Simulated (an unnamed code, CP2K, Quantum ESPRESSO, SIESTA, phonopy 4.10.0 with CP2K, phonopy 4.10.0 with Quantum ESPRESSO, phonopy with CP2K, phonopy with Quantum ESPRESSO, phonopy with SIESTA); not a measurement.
# As (P-3m1): zone-centre modes from displaced atoms

Aim: the zone-centre modes of As (P-3m1) from the forces on displaced atoms, in more than one program.

Main program and level: Quantum ESPRESSO 7.5; DFT LDA, scalar-relativistic, plane waves, JTH PAW pseudopotentials (first level).

Most raw output is cut from this account.

## (1) The starting structure

The cell holds 2 atoms: 2 As. Cell: a = 3.610 Å, b = 3.610 Å, c = 20.000 Å, α = 90.0°, β = 90.0°, γ = 120.0°. Vacuum lies along c.

## (2) A probe with smearing

A cheap run with smearing and empty bands tells whether the crystal has a gap, which sets the smearing width and the k meshes later on.

This step: DFT LDA, scalar-relativistic, plane waves, PAW; PAW set soft_1 (unnamed code).

input.yaml

```yaml
crystal:
  lattice:
    - [3.61, 0.0, 0.0]
    - [-1.805, 3.12635, 0.0]
    - [0.0, 0.0, 20.0]
  atoms:
    - { symbol: As, position: [0.333333, 0.666667, 0.53475] }
    - { symbol: As, position: [0.666667, 0.333333, 0.46525] }
kpoints:
  mp_grid: { grid: [6, 6, 1] }
hamiltonian:
  xc: lda
  pseudopotentials: { kind: paw, paw: { folder: soft_1 }, xc_functional: pbe }
scf:
  occupations: { method: gaussian, width: 0.1 }
output:
  forces: true
  stress: true
  eigenvalues: true
```

Command:

```
dft run input.yaml --threads 2 --pin off --max-ram 5120MiB --backend cpu --events-out ev --progress --plain --runs-dir out
```

It took 0.99 s on 2 threads of Arm Neoverse V1, shared host; peak memory 0.36 GiB.

Numbers from this step:

* gap on the k-mesh: 1.552 eV
* area per atom: 5.643 Å²

A gap of 1.6 eV opens on this mesh, so the crystal is taken as an insulator.

## (3) The level's own cell, Quantum ESPRESSO LDA

A level has its own equilibrium cell, which is sought here; levels that aren't relaxed below take the first one's cell. Plane waves with JTH PAW potentials: the basis doesn't move with the atoms and converges with the cutoff.

This step: DFT LDA, scalar-relativistic, plane waves, JTH PAW pseudopotentials (Quantum ESPRESSO 7.5).

relax.py

```python
import os
import numpy as np
from ase.io import read, write
from ase.calculators.espresso import Espresso, EspressoProfile
from ase.constraints import FixSymmetry
from ase.optimize import BFGS
from ase.filters import FrechetCellFilter

def calculator(label):
    return Espresso(profile=EspressoProfile(command='mpirun -n 2 pw.x -nk 2', pseudo_dir=os.path.abspath('pseudo')), directory=label,
                    pseudopotentials={'As': 'As.upf'}, kpts=(9, 9, 1),
                    input_data=dict(ecutwfc=54.0, ecutrho=270.0, occupations='smearing', smearing='gaussian', degauss=0.002, conv_thr=1e-10,
                                    mixing_beta=0.7, electron_maxstep=200, tprnfor=True, tstress=True))

atoms = read('POSCAR')
atoms.set_constraint(FixSymmetry(atoms, symprec=1e-3))
atoms.calc = calculator('relax')
opt = BFGS(FrechetCellFilter(atoms, mask=[1, 1, 0, 0, 0, 1]), trajectory='relax.traj')
if not opt.run(fmax=0.002, steps=80):
    raise RuntimeError('relaxation not converged')
print('cell', atoms.cell.cellpar().round(4), 'volume per atom', round(atoms.get_volume() / len(atoms), 4))
```

POSCAR

```
As
 1.0000000000000000
     3.6099999999999999    0.0000000000000000    0.0000000000000000
    -1.8049999999999999    3.1263500000000000    0.0000000000000000
     0.0000000000000000    0.0000000000000000   20.0000000000000000
 As 
   2
Direct
  0.3333330000000000  0.6666670000000000  0.5347499999999999
  0.6666670000000001  0.3333330000000000  0.4652500000000000
```

Command:

```
python relax.py
```

Relaxation path:

```csv
step,energy less that of the first step (eV),largest force (eV/Å),volume (Å³)
1,0.0000,0.4173,225.72
2,-0.0162,0.2108,223.48
3,-0.0347,0.2812,217.10
4,-0.0369,0.2218,216.38
5,-0.0405,0.0017,213.63
6,-0.0405,0.0001,213.70
```

```csv
cell as run,before,after,change
a (Å),3.610,3.513,-2.7 %
b (Å),3.610,3.513,-2.7 %
```

Final coordinates:

```cif
data_structure
_symmetry_space_group_name_H-M 'P 1'
_symmetry_Int_Tables_number 1
_cell_length_a 3.5125
_cell_length_b 3.5125
_cell_length_c 20.0000
_cell_angle_alpha 90.000
_cell_angle_beta 90.000
_cell_angle_gamma 120.000
_cell_volume 213.70
loop_
_atom_site_label
_atom_site_type_symbol
_atom_site_fract_x
_atom_site_fract_y
_atom_site_fract_z
_atom_site_occupancy
As1 As 0.33333 0.66667 0.53459 1
As2 As 0.66667 0.33333 0.46541 1
```

Numbers from this step:

| Property | Result |
| --- | --- |
| area per atom | 5.342 Å² |

The cutoff is raised for this step, since the stress converges more slowly than the forces and a low one would shrink the cell.

## (4) Displaced cells, Quantum ESPRESSO LDA (own cell)

At the zone centre all cells move alike, so single atoms of the unit cell are moved, by 0.03 Å along the few directions that symmetry leaves unlike. In this tall cell the chosen directions point almost along c, so the in-plane shifts are only some thousandths of an Å and the in-plane and shear modes carry more noise.

forces.py

```python
import os
import numpy as np
from ase.io import read, write
from ase.calculators.espresso import Espresso, EspressoProfile
from glob import glob

def calculator(label):
    return Espresso(profile=EspressoProfile(command='mpirun -n 2 pw.x -nk 2', pseudo_dir=os.path.abspath('pseudo')), directory=label,
                    pseudopotentials={'As': 'As.upf'}, kpts=(9, 9, 1),
                    input_data=dict(ecutwfc=40.0, ecutrho=200.0, occupations='smearing', smearing='gaussian', degauss=0.002, conv_thr=1e-10,
                                    mixing_beta=0.7, electron_maxstep=200, tprnfor=True, tstress=False))

forces = []
for name in sorted(glob('POSCAR-*')):
    atoms = read(name, format='vasp')
    atoms.calc = calculator(name.replace('POSCAR', 'disp'))
    forces.append(atoms.get_forces())
    print(name, 'energy', round(atoms.get_potential_energy(), 6), 'eV  largest force', round(float(abs(forces[-1]).max()), 5), 'eV/A', flush=True)
np.save('forces.npy', np.array(forces))
```

POSCAR

```
As
 1.0000000000000000
     3.5125432828568393    0.0000000000000000    0.0000000000000000
    -1.7562716664284195    3.0419517004126559    0.0000000000000000
     0.0000000000000000    0.0000000000000000   20.0000000000000000
 As 
   2
Direct
  0.3333333333333333  0.6666666666666665  0.5345876000000001
  0.6666666666666665  0.3333333333333334  0.4654124000000001
```

displace.py

```python
import phonopy
from phonopy.interface.calculator import read_crystal_structure, write_supercells_with_displacements

cell, info = read_crystal_structure('POSCAR', interface_mode='vasp')
ph = phonopy.Phonopy(cell, supercell_matrix=[1, 1, 1], primitive_matrix='P')
ph.generate_displacements(distance=0.03)
write_supercells_with_displacements('vasp', ph.supercell, ph.supercells_with_displacements)
ph.save('phonopy_disp.yaml')
print(len(ph.supercells_with_displacements), 'displaced supercells of', len(ph.supercell), 'atoms')
```

Command:

```
python displace.py
python forces.py
```

The largest force component is 0.41 eV/Å. The forces are taken at 40 Ry, well under the cutoff of the relaxation, so they carry a larger basis error.

## (5) From forces to phonons, Quantum ESPRESSO LDA (own cell)

Forces over shifts give the constants, symmetry fills in the rest, and the drift of the forces is removed so that the acoustic modes vanish at Γ.

phonons.py

```python
import numpy as np
import phonopy

ph = phonopy.load('phonopy_disp.yaml', produce_fc=False, is_nac=False)
f = np.load('forces.npy')
ph.forces = f - f.mean(axis=1, keepdims=True)
ph.produce_force_constants()
ph.symmetrize_force_constants()
ph.run_qpoints([[0, 0, 0]])
print('THz', np.round(ph.qpoints.frequencies[0], 3))
ph.set_irreps([0, 0, 0], degeneracy_tolerance=0.05)
ph.show_irreps()
```

Command:

```
python phonons.py
```

Numbers from this step:

```yaml
highest_optical_zone_centre_mode_no_lo_to_term: 315.8 cm⁻¹
lowest_optical_zone_centre_mode: 247.4 cm⁻¹
```

No LO-TO term; unit eigenvectors of the mass-weighted matrix. Modes at Γ:

```csv
mode,frequency (cm⁻¹)
1,0.0
2,0.0
3,0.0
4,247.4
5,247.4
6,315.8
```

Displacements in mode 5 (247.4 cm⁻¹), the largest set to 1:
```
As1  1.00  0.00  0.00
As2 -1.00  0.00  0.00
```

Displacements in mode 6 (315.8 cm⁻¹), the largest set to 1:
```
As1  0.00  0.00  1.00
As2  0.00  0.00 -1.00
```

The lowest optical mode at Γ lies at 247 cm⁻¹.

## (6) Relaxing the cell, CP2K LDA DZVP-MOLOPT-SR-GTH

A level has its own equilibrium cell, which is sought here; levels that aren't relaxed below take the first one's cell. Gaussian orbitals (DZVP-MOLOPT-SR-GTH) carry the states and a plane-wave grid the density; both limit the forces.

This step: DFT LDA, Gaussian and plane waves, DZVP-MOLOPT-SR-GTH basis, GTH pseudopotentials (CP2K 2026.2).

relax.py

```python
import os
import numpy as np
from ase.io import read, write
from ase.units import Rydberg
from ase.calculators.cp2k import CP2K
from ase.constraints import FixSymmetry
from ase.optimize import BFGS
from ase.filters import FrechetCellFilter

INP = '''&FORCE_EVAL
 &DFT
  &XC
   &XC_FUNCTIONAL PADE
   &END
  &END
  &MGRID
   REL_CUTOFF 60
  &END
  &QS
   EPS_DEFAULT 1E-12
  &END
  &KPOINTS
   SCHEME MONKHORST-PACK 9 9 1
   GAMMA_CENTERED T
  &END
  &SCF
   EPS_SCF 2E-8
   SCF_GUESS ATOMIC
   ADDED_MOS 8
   &DIAGONALIZATION
   &END
   &MIXING
    METHOD BROYDEN_MIXING
    ALPHA 0.2
    NBUFFER 10
   &END
   &SMEAR
    METHOD FERMI_DIRAC
    ELECTRONIC_TEMPERATURE 300
   &END
  &END
 &END
&END'''

def calculator(label):
    return CP2K(command='mpirun -n 2 cp2k.psmp -s', label=label, xc=None, basis_set='DZVP-MOLOPT-SR-GTH', basis_set_file='BASIS_MOLOPT',
                potential_file='GTH_POTENTIALS', pseudo_potential='GTH-PADE', cutoff=800 * Rydberg, max_scf=200,
                stress_tensor=True, print_level='MEDIUM', inp=INP)

atoms = read('POSCAR')
atoms.set_constraint(FixSymmetry(atoms, symprec=1e-3))
atoms.calc = calculator('relax')
opt = BFGS(FrechetCellFilter(atoms, mask=[1, 1, 0, 0, 0, 1]), trajectory='relax.traj')
if not opt.run(fmax=0.002, steps=80):
    raise RuntimeError('relaxation not converged')
print('cell', atoms.cell.cellpar().round(4), 'volume per atom', round(atoms.get_volume() / len(atoms), 4))
```

POSCAR is that of step 4.

Command:

```
python relax.py
```

The steps of the relaxation:

```csv
step,energy less that of the first step (eV),largest force (eV/Å),volume (Å³)
1,0.0000,0.1701,213.70
2,-0.0007,0.0968,213.81
3,-0.0010,0.0039,213.89
4,-0.0010,0.0016,213.84
5,-0.0010,0.0016,213.61
```

```csv
cell as run,before,after,change
a (Å),3.513,3.512,-0.0 %
b (Å),3.513,3.512,-0.0 %
```

The relaxed structure:

```
CELL_PARAMETERS angstrom
3.51177 0.00000 0.00000
-1.75589 3.04128 0.00000
0.00000 0.00000 20.00000
ATOMIC_POSITIONS crystal
As 0.33333 0.66667 0.53489
As 0.66667 0.33333 0.46511
```

Numbers from this step:

```
area per atom : 5.34 Å²
```

The free energy falls by 0.5 meV an atom, and the optimiser's largest gradient, the cell's included, ends at 0.002 eV/Å.

## (7) Forces on displaced atoms, CP2K LDA DZVP-MOLOPT-SR-GTH (own cell)

In this tall cell the chosen directions point almost along c, so the in-plane shifts are only some thousandths of an Å and the in-plane and shear modes carry more noise.

forces.py

```python
import os
import numpy as np
from ase.io import read, write
from ase.units import Rydberg
from ase.calculators.cp2k import CP2K
from glob import glob

INP = '''&FORCE_EVAL
 &DFT
  &XC
   &XC_FUNCTIONAL PADE
   &END
  &END
  &MGRID
   REL_CUTOFF 60
  &END
  &QS
   EPS_DEFAULT 1E-12
  &END
  &KPOINTS
   SCHEME MONKHORST-PACK 9 9 1
   GAMMA_CENTERED T
  &END
  &SCF
   EPS_SCF 2E-8
   SCF_GUESS ATOMIC
   ADDED_MOS 8
   &DIAGONALIZATION
   &END
   &MIXING
    METHOD BROYDEN_MIXING
    ALPHA 0.2
    NBUFFER 10
   &END
   &SMEAR
    METHOD FERMI_DIRAC
    ELECTRONIC_TEMPERATURE 300
   &END
  &END
 &END
&END'''

def calculator(label):
    return CP2K(command='mpirun -n 2 cp2k.psmp -s', label=label, xc=None, basis_set='DZVP-MOLOPT-SR-GTH', basis_set_file='BASIS_MOLOPT',
                potential_file='GTH_POTENTIALS', pseudo_potential='GTH-PADE', cutoff=800 * Rydberg, max_scf=200,
                stress_tensor=False, print_level='MEDIUM', inp=INP)

forces = []
for name in sorted(glob('POSCAR-*')):
    atoms = read(name, format='vasp')
    atoms.calc = calculator(name.replace('POSCAR', 'disp'))
    forces.append(atoms.get_forces())
    print(name, 'energy', round(atoms.get_potential_energy(), 6), 'eV  largest force', round(float(abs(forces[-1]).max()), 5), 'eV/A', flush=True)
    atoms.calc.close()
np.save('forces.npy', np.array(forces))
```

POSCAR

```
As
 1.0000000000000000
     3.5117715396719413    0.0000000000000000    0.0000000000000000
    -1.7558857948359701    3.0412833512093349    0.0000000000000000
     0.0000000000000000    0.0000000000000000   20.0000000000000000
 As 
   2
Direct
  0.3333333333333334  0.6666666666666666  0.5348926000000001
  0.6666666666666667  0.3333333333333333  0.4651074000000001
```

displace.py is that of step 4.

Command:

```
python displace.py
python forces.py
```

Worked out from the results:

- net force left over, by displaced cell: 0, 0 eV/Å

The largest force component is 0.43 eV/Å.

## (8) Force constants by phonopy, CP2K LDA DZVP-MOLOPT-SR-GTH (own cell)

phonons.py is that of step 5.

Command:

```
python phonons.py
```

Numbers from this step:

- highest optical zone-centre mode (no LO-TO term): 321.2 cm⁻¹
- lowest optical zone-centre mode: 254.9 cm⁻¹

No LO-TO term; unit eigenvectors of the mass-weighted matrix. Modes at Γ:

```csv
mode,frequency (cm⁻¹)
1,0.0
2,0.0
3,0.0
4,254.9
5,254.9
6,321.2
```

The highest optical mode goes from 316 cm⁻¹ in the first level to 321 cm⁻¹ in its own cell, of the same volume.

## (9) Side by side: Quantum ESPRESSO LDA JTH PAW 40 (own cell) and CP2K LDA DZVP-MOLOPT-SR-GTH 800 (own cell)

Modes are matched by rank at each shared wavevector, so modes of unlike symmetry can be paired where their order differs.

Worked out from the results:

- root-mean-square difference: 6.86 cm⁻¹
- largest difference: 7.48 cm⁻¹

Mode numbers are those of the first run; the acoustic modes at Γ are left out. Frequencies side by side, by row:

```csv
q (reciprocal lattice),mode,Quantum ESPRESSO LDA JTH PAW 40 (own cell) (cm⁻¹),CP2K LDA DZVP-MOLOPT-SR-GTH 800 (own cell) (cm⁻¹)
0 0 0,4,247.4,254.9
0 0 0,5,247.4,254.9
0 0 0,6,315.8,321.2
```

The largest difference on the solved modes is 7.5 cm⁻¹, 2.4 % of the first level's highest frequency, between 247 and 255 cm⁻¹ as paired by rank.

## (10) Atoms to rest in the given cell, SIESTA LDA DZP

The cell is kept, and the atoms are brought to rest at this level, so that the force constants belong to its own geometry. Strictly confined atomic orbitals (DZP) keep the basis small; forces then carry an error of the basis and a ripple from the real-space grid.

This step: DFT LDA, numerical atomic orbitals (DZP), PseudoDojo norm-conserving pseudopotentials converted to PSML (SIESTA 5.4.2).

relax.py

```python
import os
import numpy as np
from ase.io import read, write
from ase.units import Rydberg
from ase.calculators.siesta import Siesta
from ase.calculators.siesta.parameters import Species
from ase.constraints import FixSymmetry
from ase.optimize import BFGS

def calculator(label):
    return Siesta(label='siesta', directory=label, command='mpirun -n 2 siesta < PREFIX.fdf > PREFIX.out', xc='PW92', basis_set='DZP',
                  energy_shift=0.005 * Rydberg, mesh_cutoff=800 * Rydberg, spin='non-polarized', pseudo_path=os.path.abspath('pseudo'), symlink_pseudos=True,
                  species=[Species(symbol=e, basis_set='DZP', pseudopotential=e + '.psml') for e in ['As']],
                  fdf_arguments={'kgrid.MonkhorstPack': ['9 0 0 0.0', '0 9 0 0.0', '0 0 1 0.0'], 'SCF.DM.Tolerance': 1e-6, 'MaxSCFIterations': 200, 'SCF.MustConverge': True,
                                 'ElectronicTemperature': '0.01 eV', 'SCF.Mixer.Weight': 0.2, 'SCF.Mixer.History': 8, 'Diag.ParallelOverK': True,
                                 'Grid.CellSampling': ['0.5 0.5 0.0', '0.5 0.0 0.5', '0.0 0.5 0.5']})

atoms = read('POSCAR')
atoms.set_constraint(FixSymmetry(atoms, symprec=1e-3))
atoms.calc = calculator('relax')
opt = BFGS(atoms, trajectory='relax.traj')
if not opt.run(fmax=0.002, steps=80):
    raise RuntimeError('relaxation not converged')
print('cell', atoms.cell.cellpar().round(4), 'volume per atom', round(atoms.get_volume() / len(atoms), 4))
```

POSCAR

```
As
 1.0000000000000000
     3.5125432828568393    0.0000000000000000    0.0000000000000000
    -1.7562716664284195    3.0419517004126559    0.0000000000000000
     0.0000000000000000    0.0000000000000000   20.0000000000000000
 As 
   2
Direct
  0.3333333333333333  0.6666666666666665  0.5345876000000001
  0.6666666666666665  0.3333333333333334  0.4654124000000001
```

Command:

```
python relax.py
```

[end of part 1 of 2]

[Host names and launcher messages were left out of these logs when they were recorded.]

[Logs are printed without paths, hosts, clocks, repeated set-up lines and the standing remarks that a program may print on its own settings, such as how far it seeks lower states.]

[Hosts, paths, dates, database ids (printed as entryN), source tags and the programs' standing remarks are cut or masked in the printed files.]
